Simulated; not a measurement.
# Simulated STM of 1 layer of CaS on Ag(100)

Wanted: filled- and empty-state images of 1 layer of CaS on Ag(100).

Method: plane-wave DFT, PBE-D3(BJ), built-in PAW, in the first sound run; inputs show where later runs differ.

## Step 1: The starting structure

The cell holds 10 atoms: 8 Ag, 1 S and 1 Ca. Its edges and angles: a = 4.023 Å, b = 4.023 Å, c = 25.735 Å, α = 90.0°, β = 90.0°, γ = 90.0°. Vacuum lies along c.

## Step 2: Relaxation

The structure is relaxed first, because levels and dipoles at a surface follow the positions of the outer atoms.

Input file input.yaml:

```yaml
crystal:
  lattice:
    - [4.02343758, 0.0, 0.0]
    - [0.0, 4.02343758, 0.0]
    - [0.0, 0.0, 25.735]
  atoms:
    - { symbol: Ag, position: [0.0, 0.5, 0.330289489] }
    - { symbol: Ag, position: [0.5, 0.0, 0.330289489] }
    - { symbol: Ag, position: [0.0, 0.0, 0.4097532543] }
    - { symbol: Ag, position: [0.5, 0.5, 0.4097532543] }
    - { symbol: Ag, position: [0.0, 0.5, 0.4892170196] }
    - { symbol: Ag, position: [0.5, 0.0, 0.4892170196] }
    - { symbol: Ag, position: [0.0, 0.0, 0.5686807849] }
    - { symbol: Ag, position: [0.5, 0.5, 0.5686807849] }
    - { symbol: S, position: [0.5, 0.5, 0.669710511] }
    - { symbol: Ca, position: [0.0, 0.0, 0.669710511] }
kpoints:
  mp_grid: { grid: [7, 7, 1] }
hamiltonian:
  xc: pbe
  dispersion: d3bj
scf:
  occupations: { method: fermi_dirac, width: 0.1 }
  convergence: { dr2_threshold: 1.0e-08 }
efield:
  axis: 3
  dipole_correction: true
  ramp_position: 0.97
  ramp_width: 0.06
relax:
  f_tol: 0.015
  max_steps: 90
  constraints: [{ sites: [0, 1, 2, 3] }]
output:
  write_potential: true
  write_density: true
  volumetric_format: npy
```

Run with:

```console
$ dft run input.yaml --threads 4 --pin off --max-ram 6144MiB --backend cpu --events-out ev --progress --plain --runs-dir out
```

Numbers of over 12 decimals in the logs are rounded to 6 here.

The log of the run:

```text
Engine: dft, x86_64-unknown-linux-gnu
Pseudopotentials: kind: paw
Pseudopotential: Ag, paw, valence charge 19, recommended cutoff 420 eV (normal), Ag.paw
Pseudopotential: S, paw, valence charge 6, recommended cutoff 420 eV (normal), S.paw
Pseudopotential: Ca, paw, valence charge 10, recommended cutoff 420 eV (normal), Ca.paw
Functional definition: PBE
  parameter kappa = 0.804
  parameter beta = 0.066725
  exchange = pbe_x(kappa = kappa, mu = beta*pi^2/3)
  correlation = pbe_c(beta = beta)
Crystal: 10 atoms, lattice volume = 416.599 Å³
Basis set: ecut = 420 eV, 8175 PW (Γ), exchange–correlation on 54×54×360 points (8 copies of the dense FFT grid, shifted against one another)
Bands: 101, of which v1, the nominal top of the filled ones, is band 84 counted from 1 (83 counted from 0)
Symmetry: 8 space group operations
Space group: P4mm (ITA 99), of the structure as read, at distance tolerance 7.5e-5 Å
k-points: 10 of 49
Non-local potential: Ag, projectors of the file, l = 0: 3, l = 1: 2, l = 2: 2, l = 3: 1
Non-local potential: S, projectors of the file, l = 0: 2, l = 1: 2, l = 2: 2
Non-local potential: Ca, projectors of the file, l = 0: 3, l = 1: 2, l = 2: 2
PAW form: soft (Blöchl's): semilocal exchange-correlation on the pseudo side does not see the compensation charge
PAW one-centre angular grid: Ag, 590 points (default); XC on 64 Gauss nodes
PAW one-centre angular grid: S, 110 points (default); XC on 64 Gauss nodes
PAW one-centre angular grid: Ca, 110 points (default); XC on 64 Gauss nodes
Initial density: superposition of atomic densities (neutral atoms: chi_scale 0, normalization atom), corrected by the library's trained network
Initial wavefunctions: pseudopotential atomic-orbital guess
Functional: x = pbe(κ = 0.804, μ = 0.219515), c = pbe(β = 0.066725)
SCF iter   1: F=—  HF=-63449.402341 eV  |F-HF|=—  |Δ(HF+E_count)|=         —  Δρ=1.61e-3  dr2=1.36e-1  ethr=1.77e-3  p=0.110 e·Å  D=4.79e-2 V/Å  ΔV_dip=-1.23 eV  dr2_dipole=6.40e-2  V_vac-E_F(+/−)=3.01/4.24 eV  ⟨swp⟩=9.4  Hψ=4608  notcnv=0  defer=19
efield: sawtooth ramp at fractional position 0.9700 (set: `efield.ramp_position`, or a place that a band, a saddle search or an elastic batch's reference lends), width 0.0600; the density the first Hamiltonian is built on has a dipole p = 0.110 e·Å; the dipole correction subtracts the counter field D = 4.79e-2 V/Å, which shifts the + side's vacuum level by -1.23 eV against the − side's; the planar-averaged density in the ramp window peaks in size at 9.7e-6 e/Å³
preconditioner: auto → LDOS  [metal: Δε(μ)=0.152 eV  Ē_g=9.295 eV  σ=0.100 eV  W_gap=0.35  n_scr=106 (ndim 8)  ℏωp=18.4 eV  f_vac=0.538  D(μ)=2.24/eV (n_scr^D=8)  β→1.0]
SCF iter   2: F=—  HF=-63449.412328 eV  |F-HF|=—  |Δ(HF+E_count)|=   9.99e-3  Δρ=1.78e-3  dr2=2.53e-2  ethr=8.12e-5  p=0.124 e·Å  D=5.38e-2 V/Å  ΔV_dip=-1.38 eV  dr2_dipole=3.02e-3  V_vac-E_F(+/−)=2.87/4.25 eV  ⟨swp⟩=2.0  Hψ=1704  notcnv=0  defer=49
SCF iter   3: F=—  HF=-63449.408063 eV  |F-HF|=—  |Δ(HF+E_count)|=   4.26e-3  Δρ=5.36e-4  dr2=1.27e-3  ethr=1.51e-5  p=0.122 e·Å  D=5.28e-2 V/Å  ΔV_dip=-1.36 eV  dr2_dipole=2.91e-5  V_vac-E_F(+/−)=2.90/4.26 eV  ⟨swp⟩=2.0  Hψ=1661  notcnv=0  defer=49
SCF iter   4: F=—  HF=-63449.407850 eV  |F-HF|=—  |Δ(HF+E_count)|=   2.13e-4  Δρ=2.29e-4  dr2=2.12e-4  ethr=7.56e-7  p=0.121 e·Å  D=5.25e-2 V/Å  ΔV_dip=-1.35 eV  dr2_dipole=5.35e-6  V_vac-E_F(+/−)=2.91/4.26 eV  ⟨swp⟩=2.4  Hψ=1848  notcnv=0  defer=49
SCF iter   5: F=—  HF=-63449.407821 eV  |F-HF|=—  |Δ(HF+E_count)|=   2.88e-5  Δρ=5.47e-5  dr2=1.67e-5  ethr=1.26e-7  p=0.121 e·Å  D=5.25e-2 V/Å  ΔV_dip=-1.35 eV  dr2_dipole=1.28e-7  V_vac-E_F(+/−)=2.90/4.26 eV  ⟨swp⟩=2.4  Hψ=1812  notcnv=0  defer=49
SCF iter   6: F=—  HF=-63449.407727 eV  |F-HF|=—  |Δ(HF+E_count)|=   9.41e-5  Δρ=2.76e-5  dr2=3.76e-6  ethr=9.92e-9  p=0.121 e·Å  D=5.26e-2 V/Å  ΔV_dip=-1.35 eV  dr2_dipole=4.41e-8  V_vac-E_F(+/−)=2.90/4.25 eV  ⟨swp⟩=2.6  Hψ=1846  notcnv=0  defer=49
SCF iter   7: F=—  HF=-63449.408030 eV  |F-HF|=—  |Δ(HF+E_count)|=   3.03e-4  Δρ=7.45e-6  dr2=4.16e-7  ethr=2.24e-9  p=0.121 e·Å  D=5.26e-2 V/Å  ΔV_dip=-1.35 eV  dr2_dipole=2.54e-8  V_vac-E_F(+/−)=2.90/4.25 eV  ⟨swp⟩=2.0  Hψ=1443  notcnv=0  defer=48
SCF iter   8: F=—  HF=-63449.408030 eV  |F-HF|=—  |Δ(HF+E_count)|=   1.59e-7  Δρ=2.48e-6  dr2=3.87e-8  ethr=2.48e-10  p=0.121 e·Å  D=5.26e-2 V/Å  ΔV_dip=-1.35 eV  dr2_dipole=1.95e-9  V_vac-E_F(+/−)=2.90/4.25 eV  ⟨swp⟩=2.0  Hψ=1448  notcnv=0  defer=48
SCF iter   9: F=-63449.408030 eV  HF=-63449.408030 eV  |F-HF|=3.01e-9  |Δ(HF+E_count)|=   2.13e-8  Δρ=8.63e-7  dr2=3.76e-9  ethr=5.95e-12  p=0.121 e·Å  D=5.25e-2 V/Å  ΔV_dip=-1.35 eV  dr2_dipole=7.60e-10  V_vac-E_F(+/−)=2.90/4.25 eV  ⟨swp⟩=9.0  Hψ=6234  notcnv=0
SCF 1 converged in 9 iterations: F = -63449.408030 eV  dr2 = 3.76e-9
  greatest PAW one-centre occupation: 1.000 electrons in one spin orbital (limit 2), on the Ag atom at site 5 (counted from 0), in its partial waves of l = 0
relax step   1: F+E_penalty+E_count = -63449.40803007 eV  Δ(F+E_penalty+E_count) = +0.000e0 eV  max|allowed force component| = 1.485e0 eV/Å  Δτ_max = 0.0000 Å  (9 SCF iters, accepted)
Initial density: handed on by an earlier stage of this run
Initial wavefunctions: those handed on with the density
iter 1 solved again at ethr=1.26e-4 eV; its pass at ethr=3.10e-3 eV (dr2=2.11e-1 eV) is discarded
SCF iter   1: F=—  HF=-63449.706693 eV  |F-HF|=—  |Δ(HF+E_count)|=         —  Δρ=4.40e-3  dr2=1.94e-1  ethr=1.26e-4  p=0.121 e·Å  D=5.25e-2 V/Å  ΔV_dip=-1.35 eV  dr2_dipole=3.76e-2  V_vac-E_F(+/−)=2.95/4.30 eV  ⟨swp⟩=1.6  Hψ=3708  notcnv=0  defer=52
efield: sawtooth ramp at fractional position 0.9700 (set: `efield.ramp_position`, or a place that a band, a saddle search or an elastic batch's reference lends), width 0.0600; the density the first Hamiltonian is built on has a dipole p = 0.121 e·Å; the dipole correction subtracts the counter field D = 5.25e-2 V/Å, which shifts the + side's vacuum level by -1.35 eV against the − side's; the planar-averaged density in the ramp window peaks in size at 2.1e-6 e/Å³
preconditioner: auto → LDOS  [metal: Δε(μ)=0.200 eV  Ē_g=9.187 eV  σ=0.100 eV  W_gap=0.43  n_scr=106 (ndim 8)  ℏωp=18.4 eV  f_vac=0.534  D(μ)=2.24/eV (n_scr^D=8)  β→1.0]
SCF iter   2: F=—  HF=-63449.721162 eV  |F-HF|=—  |Δ(HF+E_count)|=   1.45e-2  Δρ=4.36e-3  dr2=2.08e-1  ethr=1.15e-4  p=0.060 e·Å  D=2.60e-2 V/Å  ΔV_dip=-0.67 eV  dr2_dipole=4.35e-3  V_vac-E_F(+/−)=3.60/4.27 eV  ⟨swp⟩=3.0  Hψ=2105  notcnv=0  defer=54
[...]
SCF iter   6: F=—  HF=-63449.700731 eV  |F-HF|=—  |Δ(HF+E_count)|=   1.41e-5  Δρ=3.27e-5  dr2=8.32e-6  ethr=8.08e-8  p=0.093 e·Å  D=4.03e-2 V/Å  ΔV_dip=-1.04 eV  dr2_dipole=2.38e-6  V_vac-E_F(+/−)=3.22/4.25 eV  ⟨swp⟩=2.2  Hψ=1668  notcnv=0  defer=48
SCF iter   7: F=—  HF=-63449.701011 eV  |F-HF|=—  |Δ(HF+E_count)|=   2.81e-4  Δρ=1.30e-5  dr2=9.53e-7  ethr=4.95e-9  p=0.093 e·Å  D=4.03e-2 V/Å  ΔV_dip=-1.04 eV  dr2_dipole=2.56e-7  V_vac-E_F(+/−)=3.22/4.25 eV  ⟨swp⟩=2.0  Hψ=1526  notcnv=0  defer=48
SCF iter   8: F=—  HF=-63449.701012 eV  |F-HF|=—  |Δ(HF+E_count)|=   4.20e-7  Δρ=3.57e-6  dr2=4.86e-8  ethr=5.67e-10  p=0.093 e·Å  D=4.03e-2 V/Å  ΔV_dip=-1.04 eV  dr2_dipole=8.23e-9  V_vac-E_F(+/−)=3.22/4.25 eV  ⟨swp⟩=2.0  Hψ=1433  notcnv=0  defer=48
SCF iter   9: F=-63449.701012 eV  HF=-63449.701012 eV  |F-HF|=5.10e-9  |Δ(HF+E_count)|=   3.91e-8  Δρ=1.54e-6  dr2=9.83e-9  ethr=5.95e-12  p=0.093 e·Å  D=4.02e-2 V/Å  ΔV_dip=-1.04 eV  dr2_dipole=8.42e-10  V_vac-E_F(+/−)=3.22/4.25 eV  ⟨swp⟩=9.0  Hψ=6390  notcnv=0
SCF 3 converged in 9 iterations: F = -63449.701012 eV  dr2 = 9.83e-9
relax step   3: F+E_penalty+E_count = -63449.70101170 eV  Δ(F+E_penalty+E_count) = -3.904e-2 eV  max|allowed force component| = 4.223e-2 eV/Å  Δτ_max = 0.1990 Å  (9 SCF iters, accepted)
SCF iter   1: F=—  HF=-63449.701486 eV  |F-HF|=—  |Δ(HF+E_count)|=         —  Δρ=4.00e-4  dr2=2.01e-3  ethr=9.32e-6  p=0.093 e·Å  D=4.02e-2 V/Å  ΔV_dip=-1.04 eV  dr2_dipole=7.15e-4  V_vac-E_F(+/−)=3.22/4.26 eV  ⟨swp⟩=3.0  Hψ=2067  notcnv=0  defer=46
efield: sawtooth ramp at fractional position 0.9700 (set: `efield.ramp_position`, or a place that a band, a saddle search or an elastic batch's reference lends), width 0.0600; the density the first Hamiltonian is built on has a dipole p = 0.093 e·Å; the dipole correction subtracts the counter field D = 4.02e-2 V/Å, which shifts the + side's vacuum level by -1.04 eV against the − side's; the planar-averaged density in the ramp window peaks in size at 1.9e-6 e/Å³
preconditioner: auto → LDOS  [metal: Δε(μ)=0.162 eV  Ē_g=9.161 eV  σ=0.100 eV  W_gap=0.36  n_scr=106 (ndim 8)  ℏωp=18.4 eV  f_vac=0.527  D(μ)=2.28/eV (n_scr^D=8)  β→1.0]
SCF iter   2: F=—  HF=-63449.701524 eV  |F-HF|=—  |Δ(HF+E_count)|=   3.84e-5  Δρ=3.85e-4  dr2=1.41e-3  ethr=1.20e-6  p=0.088 e·Å  D=3.83e-2 V/Å  ΔV_dip=-0.98 eV  dr2_dipole=3.40e-5  V_vac-E_F(+/−)=3.27/4.25 eV  ⟨swp⟩=2.0  Hψ=1931  notcnv=0  defer=46
SCF iter   3: F=—  HF=-63449.701250 eV  |F-HF|=—  |Δ(HF+E_count)|=   2.75e-4  Δρ=1.44e-4  dr2=1.22e-4  ethr=8.36e-7  p=0.087 e·Å  D=3.79e-2 V/Å  ΔV_dip=-0.98 eV  dr2_dipole=2.97e-6  V_vac-E_F(+/−)=3.28/4.25 eV  ⟨swp⟩=2.0  Hψ=1767  notcnv=0  defer=46
SCF iter   4: F=—  HF=-63449.701232 eV  |F-HF|=—  |Δ(HF+E_count)|=   1.83e-5  Δρ=3.88e-5  dr2=6.41e-6  ethr=7.26e-8  p=0.087 e·Å  D=3.78e-2 V/Å  ΔV_dip=-0.97 eV  dr2_dipole=5.24e-7  V_vac-E_F(+/−)=3.28/4.25 eV  ⟨swp⟩=2.1  Hψ=1806  notcnv=0  defer=46
SCF iter   5: F=—  HF=-63449.701494 eV  |F-HF|=—  |Δ(HF+E_count)|=   2.63e-4  Δρ=8.68e-6  dr2=5.38e-7  ethr=3.82e-9  p=0.087 e·Å  D=3.78e-2 V/Å  ΔV_dip=-0.97 eV  dr2_dipole=3.26e-10  V_vac-E_F(+/−)=3.28/4.25 eV  ⟨swp⟩=3.0  Hψ=1919  notcnv=0  defer=46
SCF iter   6: F=—  HF=-63449.701494 eV  |F-HF|=—  |Δ(HF+E_count)|=   5.63e-8  Δρ=3.01e-6  dr2=1.12e-7  ethr=3.20e-10  p=0.087 e·Å  D=3.77e-2 V/Å  ΔV_dip=-0.97 eV  dr2_dipole=1.94e-8  V_vac-E_F(+/−)=3.28/4.25 eV  ⟨swp⟩=2.0  Hψ=1439  notcnv=0  defer=46
SCF iter   7: F=-63449.701494 eV  HF=-63449.701494 eV  |F-HF|=4.20e-9  |Δ(HF+E_count)|=   6.46e-8  Δρ=9.49e-7  dr2=7.93e-9  ethr=5.95e-12  p=0.087 e·Å  D=3.77e-2 V/Å  ΔV_dip=-0.97 eV  dr2_dipole=9.55e-10  V_vac-E_F(+/−)=3.28/4.25 eV  ⟨swp⟩=7.2  Hψ=6414  notcnv=0
SCF 4 converged in 7 iterations: F = -63449.701494 eV  dr2 = 7.93e-9
relax step   4: F+E_penalty+E_count = -63449.70149448 eV  Δ(F+E_penalty+E_count) = -4.828e-4 eV  max|allowed force component| = 9.967e-3 eV/Å  Δτ_max = 0.0199 Å  (7 SCF iters, accepted)
NSCF: frozen V_eff on 10 k-points
the band table was solved once a step of the walk had ended and its energy, with any forces and stress, was formed, with the checks that follow a solve (5122 applications of the Hamiltonian). They found nothing against the state; the energy, forces and stress were not computed again (output.eigenvalues in the input reference)
WARN: The output density's exchange-correlation potential varies sharply where the density is thin. Do not read a vacuum level from v_tot or v_xc, or from such a field of the output density. On a cell that repeats whose density bears no net charge and no dipole along the vacuum's axis use v_es (v_loc + v_h of the components); under efield.dipole_correction with no amplitude use v_es + v_field, which holds any externa [...]
SCF converged after 7 iterations
Free energy (F): -63449.701494 eV
Harris-Foulkes:  -63449.701494 eV  (|F-HF|=4.20e-9)
Internal energy: -63449.623980 eV  (E = F + TS)
E sigma→0 (E₀):  -63449.662737 eV
Entropy (-TS):   -0.077515 eV (-7.751 meV/atom)
Fermi energy:    4.413946 eV
Dipole field:    D = 0.037741 V/Å  (p = 0.086890 e·Å, saw-weighted, corrected)
Work function:   Φ+ = 3.2813 eV   Φ− = 4.2526 eV
Levels:          The Fermi level and band energies are counted from a zero that moves with the ramp; work functions are not
--- Per-component energies (eV) ---
  E_band       = -4009.152654
  E_kinetic    = 4605.323620
  E_local      = -281103.724546  (includes V_loc(G=0)·N_el)
  E_nonlocal   = 732.155488
  E_hartree    = 138627.111708
  E_xc         = -1713.260761
  E_vxc        = -2137.552498  (∫ρ·V_xc dr)
  E_paw        = -32675.983549  (= ΣΔE_a)
  E_vpaw       = -3364.002697  (= ΣTr[D̂ρ^β])
  E_aug_tail   = 0.002493  (compensation charges beyond the density's cutoff)
  E_efield     = 0.001640  (sawtooth field / dipole correction)
  E_vefield    = 4.435957  (∫n·V_field dr)
  E_ewald      = 108083.039025
  E_disp       = -4.289098  (pairwise vdW)
  E_smearing   = -0.077515  (= −TS)
  E_closure    = 0.000000  (closes the sum)
  Σ components = -63449.701494   (vs F -63449.701494, Δ=0.00e0)
--- Forces (eV/Å), atoms counted from 1 ---
  atom   1  Ag     0.00000000     0.00000000    -0.09005078
  atom   2  Ag     0.00000000     0.00000000    -0.09005078
  atom   3  Ag    -0.00000000     0.00000000     0.05795364
  atom   4  Ag    -0.00000000     0.00000000     0.11970889
  atom   5  Ag    -0.00000000     0.00000000     0.00396102
  atom   6  Ag     0.00000000     0.00000000     0.00396102
  atom   7  Ag     0.00000000     0.00000000    -0.00469723
  atom   8  Ag     0.00000000     0.00000000    -0.00836117
  atom   9  S     -0.00000000     0.00000000    -0.00232523
  atom  10  Ca    -0.00000000     0.00000000     0.00996658
  max |Σ_I F_I| component: 6.60e-5 eV/Å
--- Band table (eV; the first three rows and the last of 10) ---
  k-point 0: bands = [... 80 lower, 2.4215, 2.6645, 2.6645, 4.4426, 5.6055, 5.9104, 6.8978, 6.8978, ... 13 higher]
  k-point 1: bands = [... 80 lower, 2.1556, 2.5268, 2.7529, 4.6834, 5.7107, 5.9585, 6.3409, 7.0362, ... 13 higher]
  k-point 2: bands = [... 80 lower, 2.0606, 2.2572, 3.2921, 3.7339, 5.0325, 5.4514, 6.7658, 6.9078, ... 13 higher]
  k-point 9: bands = [... 80 lower, 2.8144, 3.3557, 4.2170, 4.2715, 4.5807, 4.8177, 4.8686, 5.7119, ... 13 higher]
--- Relaxed structure (4 steps of the walk, 4 accepted, 0 SCFs on fresh bases) ---
  F+E_penalty+E_count = -63449.70149448 eV   max|allowed force component| = 9.967e-3 eV/Å
  atoms:
    - { symbol: Ag, position: [0.0, 0.5, 0.330289489] }
    - { symbol: Ag, position: [0.5, 0.0, 0.330289489] }
    - { symbol: Ag, position: [0.0, 0.0, 0.409753] }
    - { symbol: Ag, position: [0.5, 0.5, 0.409753] }
    - { symbol: Ag, position: [0, 0.5, 0.490561] }
    - { symbol: Ag, position: [0.5, 0.0, 0.490561] }
    - { symbol: Ag, position: [0, 0.0, 0.564986] }
    - { symbol: Ag, position: [0.5, 0.5, 0.581349] }
    - { symbol: S, position: [0.5, 0.5, 0.684350] }
    - { symbol: Ca, position: [0, 0.0, 0.678681] }
```

Elapsed: 47 s, on 4 threads of Intel Xeon Platinum 8375C at 2.90GHz (Ice Lake), shared host; peak memory 1.3 GiB.

Step by step:

| step | energy less that of the first step (eV) | largest force component (eV/Å) |
| --- | --- | --- |
| 1 | 0.0000 | 1.4846 |
| 2 | -0.2539 | 0.2455 |
| 3 | -0.2930 | 0.0422 |
| 4 | -0.2935 | 0.0100 |

The run keeps the 8 symmetry operations that it works with, so distortions that break them were not tested.

The atoms that moved most (Å):

| atom | dx | dy | dz | length |
| --- | --- | --- | --- | --- |
| S9 | 0.000 | 0.000 | 0.377 | 0.377 |
| Ag8 | 0.000 | 0.000 | 0.326 | 0.326 |
| Ca10 | 0.000 | 0.000 | 0.231 | 0.231 |
| Ag7 | 0.000 | 0.000 | -0.095 | 0.095 |
| Ag5 | 0.000 | 0.000 | 0.035 | 0.035 |
| Ag6 | 0.000 | 0.000 | 0.035 | 0.035 |

Final coordinates:

```cif
data_structure
_symmetry_space_group_name_H-M 'P 1'
_symmetry_Int_Tables_number 1
_cell_length_a 4.0234
_cell_length_b 4.0234
_cell_length_c 25.7350
_cell_angle_alpha 90.000
_cell_angle_beta 90.000
_cell_angle_gamma 90.000
_cell_volume 416.60
loop_
_atom_site_label
_atom_site_type_symbol
_atom_site_fract_x
_atom_site_fract_y
_atom_site_fract_z
_atom_site_occupancy
Ag1 Ag 0.00000 0.50000 0.33029 1
Ag2 Ag 0.50000 0.00000 0.33029 1
Ag3 Ag 0.00000 0.00000 0.40975 1
Ag4 Ag 0.50000 0.50000 0.40975 1
Ag5 Ag 0.00000 0.50000 0.49056 1
Ag6 Ag 0.50000 0.00000 0.49056 1
Ag7 Ag 0.00000 0.00000 0.56499 1
Ag8 Ag 0.50000 0.50000 0.58135 1
S9 S 0.50000 0.50000 0.68435 1
Ca10 Ca 0.00000 0.00000 0.67868 1
```

Numbers from this step:

| Item | Value |
| --- | --- |
| energy at zero smearing | -63449.6627 eV |
| work function, upper face | 3.281 eV |
| work function, lower face | 4.253 eV |
| dipole along the normal | 0.08689 e·Å |
| step between the vacuum levels | -0.9713 eV |

The relaxation took 4 steps and lowered the energy by 0.29 eV; the largest force on the free atoms ends at 0.0100 eV/Å.

The work function of the upper face is 3.28 eV.

[end of part 1 of 3]

[Logs are printed without paths, hosts, clocks, repeated set-up lines and the standing remarks that a program may print on its own settings, such as how far it seeks lower states.]

[Hosts, paths, dates, database ids (printed as entryN), source tags and the programs' standing remarks are cut or masked in the printed files.]
